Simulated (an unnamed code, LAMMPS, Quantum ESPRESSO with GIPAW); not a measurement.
# NMR parameters of a model of borosilicate glass, Si3B2Li10O14, part 3 of 3

LAMMPS, the unnamed code and Quantum ESPRESSO with GIPAW; PBE.

So far. Step 3 (Field gradients): The largest coupling is 7.1 MHz, on O17 (bridging B-O-B).

## 6. NMR parameters atom by atom

A spectrum shows classes of sites and no single atoms, so each atom is labelled by its neighbours.

Shifts follow from reference lines fitted to measured solids with this functional and these files. 29Si: δ = (307.4 − σ) / 1.249, zero at TMS, fitted to 10 measured sites in Al2Si2O5(OH)4, Al2SiO5, BaSiO3, Li2Si2O5, LiAlSi2O6, Mg3Si4O10(OH)2, SiO2, SrLi2SiO4 and Zn4Si2O7(OH)2·H2O, with a scatter of 1.5 ppm (standard error over the points kept); 11B: δ = (94.1 − σ) / 0.982, zero at BF3·OEt2, fitted to 4 measured sites in BN, Ca(BH4)2, CaB2Si2O8 and Na2Al2B2O7, with a scatter of 0.18 ppm (standard error over the points kept); 7Li: δ = (88.01 − σ), zero at aqueous Li+, fitted to 7 measured sites in Li2CO3, Li2O, Li2S, Li2Si2O5, Li3PO4, LiF and SrLi2SiO4, with a scatter of 0.55 ppm (standard error over the points kept); 17O: δ = (262.5 − σ) / 1.175, zero at liquid water, fitted to 6 measured sites in Al2O3, Li2SO4·H2O, MgO and SiO2, with a scatter of 5.3 ppm (standard error over the points kept). Those crystals were relaxed in atoms and cell by the unnamed code on the PAW set used for this model (soft_2). The σ that goes into the lines is σ_iso plus the shape term of a spherical sample, 7.6 ppm here. The silicon line rests on four-coordinate oxides alone. NaBH4 (an ordered model of a disordered phase, 8 ppm off the line) was left out of the boron fit.

The shieldings hold no macroscopic shape term. Neighbours count within bond cut-offs, each next neighbour once, also across a shared edge; Qn counts bridges to any network cation, and angles are those at anions between two network cations; modifiers count anions within a fixed reach (Li 2.6, Na and Ca 3.0, Sr 3.2, Ba 3.4, K 3.45 Å to O), and bonds to H stay out of an anion's mean; (×n) marks like atoms. Qn is a tetrahedron with n bridging anions; a number in brackets is a coordination number. C_Q is for 11B, 7Li and 17O.

```
atom       surroundings         further  mean bond (Å)  bridge angle (°)  σ_iso (ppm)  span (ppm)  δ_iso (ppm)  C_Q (MHz)   η_Q
 Si1                 Q2  next 1 B, 1 Si          1.653               152        409.8        71.8        -88.1          -     -
 Si2                 Q3  next 2 B, 1 Si          1.642               143        415.6        66.3        -92.7          -     -
 Si3                 Q1        next 1 B          1.654               128        387.8       102.7        -70.5          -     -
  B4               B[4]  next 1 B, 2 Si          1.500               133         87.8        23.8         -1.3      -0.87  0.23
  B5               B[4]  next 1 B, 2 Si          1.507               136         85.4        29.7          1.2      -1.17  0.92
 Li6              Li[3]               -          1.942                 -        80.08        11.5         0.37     -0.314  0.95
 Li7              Li[3]               -          1.896                 -        79.61        20.7         0.84      0.444  0.97
 Li8              Li[4]               -          2.062                 -        81.27         7.9        -0.82      0.148  0.56
 Li9              Li[4]               -          1.934                 -        79.19        10.3         1.25     -0.178  0.44
Li10              Li[5]               -          2.111                 -        80.53         9.0        -0.08     -0.362  0.57
Li11              Li[3]               -          1.862                 -        78.90        16.3         1.55     -0.516  0.24
Li12              Li[3]               -          1.988                 -        80.62        10.0        -0.17     -0.295  0.78
Li13              Li[4]               -          2.147                 -        80.84        12.1        -0.39      0.270  0.70
Li14              Li[5]               -          2.113                 -        80.32         5.0         0.13     -0.114  0.75
Li15              Li[4]               -          2.113                 -        81.00        12.9        -0.55      0.388  0.75
 O16    bridging B-O-Si       near 2 Li          1.638               140        170.1           -         72.2      -5.42  0.35
 O17     bridging B-O-B       near 2 Li          1.508               140        196.7           -         49.6      -7.08  0.20
 O18    bridging B-O-Si       near 3 Li          1.605               128        162.2           -         78.9      -4.77  0.56
 O19   non-bridging B-O       near 4 Li          1.411                 -        180.4           -         63.5      -4.12  0.34
 O20  non-bridging Si-O       near 4 Li          1.633                 -        178.2           -         65.3      -3.50  0.28
 O21  non-bridging Si-O       near 3 Li          1.620                 -        200.5           -         46.3      -2.44  0.22
 O22   non-bridging B-O       near 4 Li          1.444                 -        198.8           -         47.8      -5.33  0.40
 O23  non-bridging Si-O       near 3 Li          1.637                 -        154.8           -         85.2      -3.38  0.36
 O24  non-bridging Si-O       near 3 Li          1.635                 -        178.3           -         65.2      -2.82  0.70
 O25  non-bridging Si-O       near 4 Li          1.663                 -        194.3           -         51.6      -4.17  0.49
 O26  non-bridging Si-O       near 3 Li          1.634                 -        193.7           -         52.1      -3.24  0.20
 O27    bridging B-O-Si       near 1 Li          1.574               122        171.4           -         71.1      -5.19  0.58
 O28   bridging Si-O-Si       near 1 Li          1.659               167        170.3           -         72.0      -6.38  0.11
 O29    bridging B-O-Si       near 1 Li          1.590               136        185.0           -         59.5      -6.16  0.47
```

Gathered by surroundings (P_Q = |C_Q| (1 + η²/3)^½):

```
nucleus       surroundings  atoms  scale  mean (ppm)    range (ppm)  mean P_Q (MHz)
   29Si                 Q1      1  δ_iso       -70.5              -               -
   29Si                 Q2      1  δ_iso       -88.1              -               -
   29Si                 Q3      1  δ_iso       -92.7              -               -
    11B               B[4]      2  δ_iso        -0.1    -1.3 to 1.2            1.10
    7Li              Li[3]      4  δ_iso        0.64  -0.17 to 1.55           0.428
    7Li              Li[5]      2  δ_iso        0.03  -0.08 to 0.13           0.252
    7Li              Li[4]      4  δ_iso       -0.13  -0.82 to 1.25           0.263
    17O   bridging Si-O-Si      1  δ_iso        72.0              -            6.39
    17O    bridging B-O-Si      4  δ_iso        70.4   59.5 to 78.9            5.60
    17O  non-bridging Si-O      6  δ_iso        61.0   46.3 to 85.2            3.35
    17O   non-bridging B-O      2  δ_iso        55.6   47.8 to 63.5            4.83
    17O     bridging B-O-B      1  δ_iso        49.6              -            7.13
```

Simulated spectrum: 29Si MAS at 10 kHz, 7.05 T (59.7 MHz), lines broadened by 4 ppm; rigid lattice, with dipolar and J couplings left out.

δ (ppm), intensity and a bar:
```
    -53.6       0.00 
    -55.2       0.00 
    -56.8       0.00 
    -58.4       0.01 
    -60.0       0.01 
    -61.6       0.01 
    -63.2       0.01 
    -64.8       0.03 #
    -66.4       0.08 ##
    -68.0       0.34 ##########
    -69.6       0.82 #########################
    -70.4       0.94 ############################
    -71.2       0.85 #########################
    -72.8       0.37 ###########
    -74.4       0.10 ###
    -76.0       0.04 #
    -77.6       0.03 #
    -79.2       0.03 #
    -80.8       0.03 #
    -82.5       0.04 #
    -84.1       0.10 ###
    -85.7       0.37 ###########
    -87.3       0.86 ##########################
    -88.2       1.00 ##############################
    -88.9       0.95 ############################
    -90.5       0.77 #######################
    -92.1       0.97 #############################
    -92.6       1.00 ##############################
    -93.7       0.81 ########################
    -95.3       0.32 ##########
    -96.9       0.08 ##
    -98.5       0.03 #
   -100.1       0.02 #
   -101.7       0.01 
   -103.3       0.01 
   -104.9       0.01 
   -106.5       0.01 
   -108.1       0.01 
   -109.6       0.00
```

Well-separated maxima, weaker and overlapping ones left out (ppm: height): -70.4: 0.94, -88.2: 1.00, -92.6: 1.00.

Simulated spectrum: 11B fast MAS, 9.4 T (128.4 MHz), central transition to second order, lines broadened by 0.6 ppm; rigid lattice, with dipolar and J couplings and satellite transitions left out.

| δ (ppm) | intensity |
| --- | --- |
| 3.79 | 0.00 |
| 3.47 | 0.00 |
| 3.14 | 0.00 |
| 2.82 | 0.00 |
| 2.50 | 0.00 |
| 2.18 | 0.00 |
| 1.86 | 0.00 |
| 1.54 | 0.01 |
| 1.21 | 0.06 |
| 0.89 | 0.11 |
| 0.57 | 0.14 |
| 0.25 | 0.16 |
| -0.07 | 0.18 |
| -0.40 | 0.20 |
| -0.72 | 0.24 |
| -1.04 | 0.31 |
| -1.36 | 0.53 |
| -1.68 | 0.91 |
| -1.87 | 1.00 |
| -2.00 | 0.97 |
| -2.33 | 0.77 |
| -2.65 | 0.69 |
| -2.97 | 0.62 |
| -3.29 | 0.38 |
| -3.61 | 0.22 |
| -3.93 | 0.16 |
| -4.26 | 0.11 |
| -4.58 | 0.07 |
| -4.90 | 0.03 |
| -5.22 | 0.01 |
| -5.54 | 0.00 |
| -5.86 | 0.00 |
| -6.19 | 0.00 |
| -6.51 | 0.00 |
| -6.83 | 0.00 |
| -7.15 | 0.00 |
| -7.45 | 0.00 |

Well-separated maxima, weaker and overlapping ones left out (ppm: height): -1.87: 1.00.

## 7. Results

| Item | Value |
| --- | --- |
| non-bridging anions per network cation | 1.60 |
| share of four-coordinate boron | 2 of 2 |
| 29Si in Q1 | 1 atom, mean δ_iso -70.5 ppm |
| 29Si in Q2 | 1 atom, mean δ_iso -88.1 ppm |
| 29Si in Q3 | 1 atom, mean δ_iso -92.7 ppm |
| 11B, B with 4 neighbours | 2 atoms, mean δ_iso -0.1 ppm, mean P_Q 1.10 MHz |
| 7Li, Li with 3 neighbours | 4 atoms, mean δ_iso 0.64 ppm, mean P_Q 0.43 MHz |
| 7Li, Li with 5 neighbours | 2 atoms, mean δ_iso 0.03 ppm, mean P_Q 0.25 MHz |
| 7Li, Li with 4 neighbours | 4 atoms, mean δ_iso -0.13 ppm, mean P_Q 0.26 MHz |
| 17O, bridging Si-O-Si | 1 atom, mean δ_iso 72.0 ppm, mean P_Q 6.39 MHz |
| 17O, bridging B-O-Si | 4 atoms, mean δ_iso 70.4 ppm, mean P_Q 5.60 MHz |
| 17O, non-bridging Si-O | 6 atoms, mean δ_iso 61.0 ppm, mean P_Q 3.35 MHz |
| 17O, non-bridging B-O | 2 atoms, mean δ_iso 55.6 ppm, mean P_Q 4.83 MHz |
| 17O, bridging B-O-B | 1 atom, mean δ_iso 49.6 ppm, mean P_Q 7.13 MHz |

**Reading.** The 29 atoms fall into 12 classes of surroundings; 29Si covers δ_iso -92.7 to -70.5 ppm over Q1, Q2 and Q3. The mean 29Si shift falls with the number of bridging anions, by 5 to 18 ppm per bridge from Q1 to Q3, the order on which Qn assignments rest, though with so few atoms angles weigh in as well. The 7Li shift falls as the mean bond lengthens (correlation -0.82 over 10 atoms). Non-bridging oxygens have smaller couplings than bridging ones (mean P_Q 3.7 against 6.0 MHz), as their bonds to the modifiers are more ionic. The cell grew by 1.2 % in volume. A cell this small, quenched at 50 K/ps, samples local units but gives no reliable shares of them. Strain and the lack of motion tend to raise the couplings of tetrahedral and modifier sites above measured ones. Four-coordinate boron with a non-bridging oxygen, which this model holds, is rare in real glasses and comes from the quench potential. The cell's shape was held, which leaves principal stresses that differ by up to 5.6 GPa. In tests on four oxide crystals this set-up gave field gradients 4 to 9 % above those of a second PAW code at oxygen, and 6 % below at Al in corundum. The response used a single k-point, (¼, ¼, ¼). In tests on three oxide cells of about 25 atoms that left errors of 1 to 3.5 ppm on Si and Al, under 1 ppm on B, Li and H and 5 to 12 ppm on O (r.m.s., against a shifted 2×2×2 mesh); other nuclei were not tested. Spans missed by up to 10 ppm on Si and Al and by tens of ppm on O, so none are given for anions.

Measured cost of this study's runs, whether or not they are used above (Li10Si3B2O14, 29 atoms), on shared hosts:

| program | run | level | k-mesh | cutoff | hardware | wall time |
| --- | --- | --- | --- | --- | --- | --- |
| unnamed code | cell relaxation | PBE | 2×2×2 | 420 eV | 4 threads of Arm Neoverse V2 | 44 s |
| unnamed code | SCF and fields at the nuclei | PBE | 2×2×2 | 420 eV | 2 threads of Intel Xeon at 2.30GHz | 9.7 s |

Each time is that of one step. Some steps read the files of earlier runs, which need not all be listed here.

[Banner, clock, file and message-heading lines were taken out of the pw.x and gipaw.x logs.]

[Logs are printed without paths, hosts, clocks, repeated set-up lines and the standing remarks that a program may print on its own settings, such as how far it seeks lower states.]

[Hosts, paths, dates, database ids (printed as entryN), source tags and the programs' standing remarks are cut or masked in the printed files.]

[Where a shifted k mesh is named, it is that of the shielding runs; field gradients and relaxations by the unnamed code can have run on the unshifted mesh.]

[This study's Quantum ESPRESSO runs used a patched development version (8.0dev).]
